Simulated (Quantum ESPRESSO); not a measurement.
# BP(110), H on both faces: a series in the number of layers, part 4 of 11

Aim: how the results for BP(110), H on both faces change with the number of layers.

Quantum ESPRESSO 7.5; plane-wave DFT, PBE, GBRV ultrasoft pseudopotentials.

So far. Step 2 (Relaxing cell and ions of the reference):  The last row is no step: it is a fresh SCF in the final cell with a new plane-wave basis, +0 meV from the row before. Step 4 (Relaxation with pw.x, 3 layers): The relaxation lowers the energy by 9 meV an atom.

### 5. SCF with pw.x, 3 layers

A run with the dipole correction and no field is the reference.

m0.f0.in

```
&control
  prefix = 'm0.f0'
  outdir = './out'
  pseudo_dir = './pseudo'
  calculation = 'scf'
  tprnfor = .true.
  tefield = .true.
  dipfield = .true.
/
&system
  ibrav = 0
  nat = 10
  ntyp = 3
  ecutwfc = 40
  ecutrho = 200
  occupations = 'smearing'
  smearing = 'fd'
  degauss = 0.002
  edir = 3
  emaxpos = 0.97
  eopreg = 0.04
  eamp = 0.0
  nbnd = 18
/
&electrons
  conv_thr = 1e-09
  mixing_beta = 0.4
  electron_maxstep = 120
  mixing_mode = 'plain'
/
ATOMIC_SPECIES
  H   1.0080  h_pbe_v1.4.uspp.F.UPF
  B   10.8100  b_pbe_v1.4.uspp.F.UPF
  P   30.9738  p_pbe_v1.5.uspp.F.UPF
CELL_PARAMETERS angstrom
  4.54541306200000 0.00000000000000 0.00000000000000
  0.00000000000000 3.21512276000000 0.00000000000000
  0.00000000000000 0.00000000000000 21.53769084318572
ATOMIC_POSITIONS crystal
  H   0.425649178200 0.500000000000 0.374279953700
  H   0.854151379900 0.000000000000 0.378549645100
  B   0.002024960100 0.000000000000 0.425274286100
  P   0.243096123200 0.500000000000 0.427887210700
  B   0.505225108000 0.500000000000 0.500000000000
  P   0.753301086600 0.000000000000 0.500000000000
  B   0.002024960100 0.000000000000 0.574725713900
  P   0.243096123200 0.500000000000 0.572112789300
  H   0.854151379900 0.000000000000 0.621450354900
  H   0.425649178200 0.500000000000 0.625720046300
K_POINTS automatic
  4 6 1 0 0 0
```

On the command line:

```sh
OMP_NUM_THREADS=1 mpirun -n 4 pw.x -nk 2 -in m0.f0.in > m0.f0.out
```

The program printed:

```text
[banner, memory and clock lines left out]
Program PWSCF v.7.5 starts
[citation notice left out]

[...]
bravais-lattice index     =            0
     lattice parameter (alat)  =       8.5896  a.u.
     unit-cell volume          =    2124.0594 (a.u.)^3
     number of atoms/cell      =           10
     number of atomic types    =            3
     number of electrons       =        28.00
     number of Kohn-Sham states=           18
     kinetic-energy cutoff     =      40.0000  Ry
     charge density cutoff     =     200.0000  Ry
     scf convergence threshold =      1.0E-09
     mixing beta               =       0.4000
     number of iterations used =            8  plain     mixing
     Exchange-correlation=  SLA  PW   PBX  PBC
                           (   1   4   3   4   0   0   0)

[...]
PseudoPot. # 1 for H  read from file:
     ./pseudo/h_pbe_v1.4.uspp.F.UPF
     Pseudo is Ultrasoft, Zval =  1.0
     Generated by new atomic code, or converted to UPF format
     Using radial grid of  615 points,  2 beta functions with:
                l(1) =   0
                l(2) =   0
     Q(r) pseudized with  8 coefficients,  rinner =    0.700

     PseudoPot. # 2 for B  read from file:
     ./pseudo/b_pbe_v1.4.uspp.F.UPF
     Pseudo is Ultrasoft + core correction, Zval =  3.0
     Generated by new atomic code, or converted to UPF format
     Using radial grid of  781 points,  4 beta functions with:
                l(1) =   0
                l(2) =   0
                l(3) =   1
                l(4) =   1
     Q(r) pseudized with  8 coefficients,  rinner =    1.100   1.100   1.100

     PseudoPot. # 3 for P  read from file:
     ./pseudo/p_pbe_v1.5.uspp.F.UPF
     Pseudo is Ultrasoft + core correction, Zval =  5.0
     Generated by new atomic code, or converted to UPF format
     Using radial grid of  903 points,  6 beta functions with:
                l(1) =   0
                l(2) =   0
                l(3) =   1
                l(4) =   1
                l(5) =   2
                l(6) =   2
     Q(r) pseudized with  8 coefficients,  rinner =    1.300   1.300   1.300
                                                       1.300   1.300

     atomic species   valence    mass     pseudopotential
     H                 1.00     1.00800     H ( 1.00)
     B                 3.00    10.81000     B ( 1.00)
     P                 5.00    30.97380     P ( 1.00)

     No symmetry found

[...]
number of k points=    14  Fermi-Dirac smearing, width (Ry)=  0.0020
[...]
Dense  grid:   101499 G-vectors     FFT dimensions: (  40,  27, 192)

     Smooth grid:    72613 G-vectors     FFT dimensions: (  36,  25, 180)

     Initial potential from superposition of free atoms

     starting charge      27.9986, renormalised to      28.0000

     negative rho (up, down):  1.461E-04 0.000E+00

     Adding external electric field

     Computed dipole along edir(3) :
        Dipole               -0.0000 Ry au,         -0.0000 Debye
        Dipole field         -0.0000 Ry au,

        Potential amp.        0.0000 Ry
        Total length         39.0723 bohr

     Starting wfcs are   28 randomized atomic wfcs

     per-process dynamical memory:    46.9 Mb

     Self-consistent Calculation

     iteration #  1     ecut=    40.00 Ry     beta= 0.40
     Davidson diagonalization with overlap
     ethr =  1.00E-02,  avg # of iterations =  3.3

     negative rho (up, down):  2.086E-04 0.000E+00

     Adding external electric field

     Computed dipole along edir(3) :
        Dipole               -0.0000 Ry au,         -0.0001 Debye
        Dipole field         -0.0000 Ry au,

        Potential amp.        0.0000 Ry
        Total length         39.0723 bohr

     total energy              =     -70.55533994 Ry
     estimated scf accuracy    <       0.77521830 Ry

     iteration #  2     ecut=    40.00 Ry     beta= 0.40
[...]
negative rho (up, down):  2.730E-04 0.000E+00

[...]
Dipole                0.0003 Ry au,          0.0007 Debye
[...]
total energy              =     -70.57495401 Ry
     estimated scf accuracy    <       0.11689442 Ry

     iteration #  3     ecut=    40.00 Ry     beta= 0.40
[...]
negative rho (up, down):  3.566E-04 0.000E+00

[...]
Dipole               -0.0004 Ry au,         -0.0010 Debye
[...]
total energy              =     -70.58845014 Ry
     estimated scf accuracy    <       0.01440786 Ry

     iteration #  4     ecut=    40.00 Ry     beta= 0.40
[...]
negative rho (up, down):  3.857E-04 0.000E+00

[...]
Dipole                0.0010 Ry au,          0.0025 Debye
[...]
total energy              =     -70.59024208 Ry
     estimated scf accuracy    <       0.00068023 Ry

     iteration #  5     ecut=    40.00 Ry     beta= 0.40
[...]
negative rho (up, down):  4.005E-04 0.000E+00

[...]
Dipole               -0.0012 Ry au,         -0.0031 Debye
[...]
total energy              =     -70.59051139 Ry
     estimated scf accuracy    <       0.00018224 Ry

     iteration #  6     ecut=    40.00 Ry     beta= 0.40
[...]
negative rho (up, down):  4.113E-04 0.000E+00

[...]
Dipole                0.0011 Ry au,          0.0029 Debye
[...]
total energy              =     -70.59063017 Ry
     estimated scf accuracy    <       0.00004914 Ry

[...]
iteration #  9     ecut=    40.00 Ry     beta= 0.40
[...]
negative rho (up, down):  4.218E-04 0.000E+00

[...]
Dipole               -0.0000 Ry au,         -0.0001 Debye
[...]
total energy              =     -70.59063423 Ry
     estimated scf accuracy    <       0.00000072 Ry

     iteration # 10     ecut=    40.00 Ry     beta= 0.40
[...]
negative rho (up, down):  4.228E-04 0.000E+00

[...]
Dipole               -0.0000 Ry au,         -0.0000 Debye
[...]
total energy              =     -70.59063437 Ry
     estimated scf accuracy    <       0.00000002 Ry

     iteration # 11     ecut=    40.00 Ry     beta= 0.40
[...]
negative rho (up, down):  4.234E-04 0.000E+00

[...]
Dipole               -0.0000 Ry au,         -0.0000 Debye
[...]
total energy              =     -70.59063439 Ry
     estimated scf accuracy    <          4.3E-09 Ry

     iteration # 12     ecut=    40.00 Ry     beta= 0.40
[...]
negative rho (up, down):  4.242E-04 0.000E+00

[...]
Dipole                0.0000 Ry au,          0.0000 Debye
[...]
End of self-consistent calculation

          k = 0.0000 0.0000 0.0000 (  9057 PWs)   bands (ev):

   -15.7993 -13.9448 -11.9715  -9.3021  -7.9623  -7.8653  -6.4479  -5.5443
    -5.4936  -4.5422  -2.9771  -2.7489  -2.5877  -1.5005   0.9741   1.5747
     2.2117   2.7189

          k = 0.0000 0.2356 0.0000 (  9094 PWs)   bands (ev):

   -15.4755 -13.6502 -11.7854  -9.2241  -7.9939  -7.6411  -6.2178  -5.9069
    -5.5405  -5.3796  -4.2862  -3.0996  -2.9860  -2.6942   1.4656   2.2179
     2.5256   2.9688

[...]
the Fermi energy is    -0.8250 ev

!    total energy              =     -70.59063439 Ry
     estimated scf accuracy    <          8.1E-10 Ry
     smearing contrib. (-TS)   =      -0.00000000 Ry
     internal energy E=F+TS    =     -70.59063439 Ry

     The total energy is F=E-TS. E is the sum of the following terms:
     one-electron contribution =    -683.76587257 Ry
     hartree contribution      =     347.54288967 Ry
     xc contribution           =     -29.72976859 Ry
     ewald contribution        =     295.36211709 Ry
     electric field correction =       0.00000000 Ry

     convergence has been achieved in  12 iterations

     negative rho (up, down):  4.242E-04 0.000E+00

     Forces acting on atoms (cartesian axes, Ry/au):

     atom    1 type  1   force =     0.00027414    0.00000002   -0.00029724
     atom    2 type  1   force =    -0.00000559   -0.00000001   -0.00040019
     atom    3 type  2   force =    -0.00030813    0.00000002    0.00019317
     atom    4 type  3   force =    -0.00012650   -0.00000003    0.00019977
     atom    5 type  2   force =     0.00056688   -0.00000004    0.00000002
     atom    6 type  3   force =    -0.00023507    0.00000003   -0.00000012
     atom    7 type  2   force =    -0.00030789   -0.00000002   -0.00019328
     atom    8 type  3   force =    -0.00012650   -0.00000000   -0.00019994
     atom    9 type  1   force =    -0.00000544   -0.00000001    0.00040032
     atom   10 type  1   force =     0.00027411    0.00000005    0.00029747

     Total force =     0.001183     Total SCF correction =     0.000033

[...]
```

Elapsed: 16 s, on 4 MPI ranks of Arm Neoverse V2, shared host; peak memory 0.45 GiB; 65 s of CPU time.

This step gave:

| Quantity | Value |
| --- | --- |
| Fermi energy | -0.825 eV |
| dipole along the normal | 0 e·Å |
| valence top, on the run's zero | -1.501 eV |
| conduction bottom, on the run's zero | 0.9741 eV |
| gap by band count | 2.475 eV |

### 6. Potential by pp.x, 3 layers

plot_num = 11 writes the bare and Hartree potential, from which vacuum levels or, in a crystal, the mean potential are read.

m0.f0.pot.in

```
&inputpp
  prefix = 'm0.f0'
  outdir = './out'
  filplot = 'm0.f0.pot.dat'
  plot_num = 11
/
```

On the command line:

```sh
OMP_NUM_THREADS=1 mpirun -n 4 pp.x -in m0.f0.pot.in > m0.f0.pot.out
```

The program printed:

```text
[banner, memory and clock lines left out]
Program POST-PROC v.7.5 starts

          URL

     ./out/m0.f0.save/

     IMPORTANT: XC functional enforced from input :
     Exchange-correlation= PBE
                           (   1   4   3   4   0   0   0)
     Any further DFT definition will be discarded
     Please, verify this is what you really want

     negative rho (up, down):  4.242E-04 0.000E+00

     Adding external electric field

     Computed dipole along edir(3) :
        Dipole                0.0000 Ry au,          0.0000 Debye
        Dipole field          0.0000 Ry au,

        Potential amp.       -0.0000 Ry
        Total length         39.0723 bohr

     Calling punch_plot, plot_num =  11

     Adding external electric field

     Computed dipole along edir(3) :
        Dipole                0.0000 Ry au,          0.0000 Debye
        Dipole field          0.0000 Ry au,

        Potential amp.       -0.0000 Ry
        Total length         39.0723 bohr

     Writing data to file  m0.f0.pot.dat
     Message from routine chdens:
     namelist plot not found or invalid, exiting
```

The job ended after 0.91 s (4 MPI ranks; peak memory 0.11 GiB; 3.3 s of CPU time).

Numbers from this step:

```
slope of the potential above                                          : -1.36e-7 eV/Å
upper vacuum line continued to the top atoms, over the valence top    : 4.700 eV
slope of the potential below                                          : -1.62e-6 eV/Å
lower vacuum line continued to the bottom atoms, over the valence top : 4.700 eV
vacuum level at the upper face over the valence top of the mesh       : 4.700 eV
vacuum level at the lower face over the valence top of the mesh       : 4.700 eV
```

Electrostatic potential energy of an electron, with the sawtooth; zero at the highest filled level of the SCF mesh. Potential energy, planar mean against z:

```csv
z (Å),"potential energy, planar mean (eV)"
0.0,4.70
0.5,4.70
1.0,4.70
1.5,4.70
2.0,4.70
2.5,4.70
3.0,4.70
3.5,4.70
4.0,4.70
4.5,4.70
5.0,4.70
5.5,4.70
6.0,4.69
6.5,4.67
7.0,4.55
7.5,3.91
8.0,1.32
8.5,-0.993
9.0,-10.2
9.5,-8.71
10.0,-2.55
10.5,-9.63
11.0,-10.3
11.5,-2.70
12.0,-8.06
12.5,-10.7
13.0,-1.39
13.5,1.13
14.0,3.80
14.5,4.53
15.0,4.67
15.5,4.69
16.0,4.70
16.5,4.70
17.0,4.70
17.5,4.70
18.0,4.70
18.5,4.70
19.0,4.70
19.5,4.70
20.0,4.70
20.5,4.70
21.0,4.70
```

(Part 4 of 11 ends here.)

[Logs are printed without paths, hosts, clocks, repeated set-up lines and the standing remarks that a program may print on its own settings, such as how far it seeks lower states.]

[Hosts, paths, dates, database ids (printed as entryN), source tags and the programs' standing remarks are cut or masked in the printed files.]

[Maps of the electrostatic potential energy from the unnamed code leave out the sawtooth potential of an applied field or a dipole correction, so their vacuum need not be flat; planar profiles and work functions include it.]
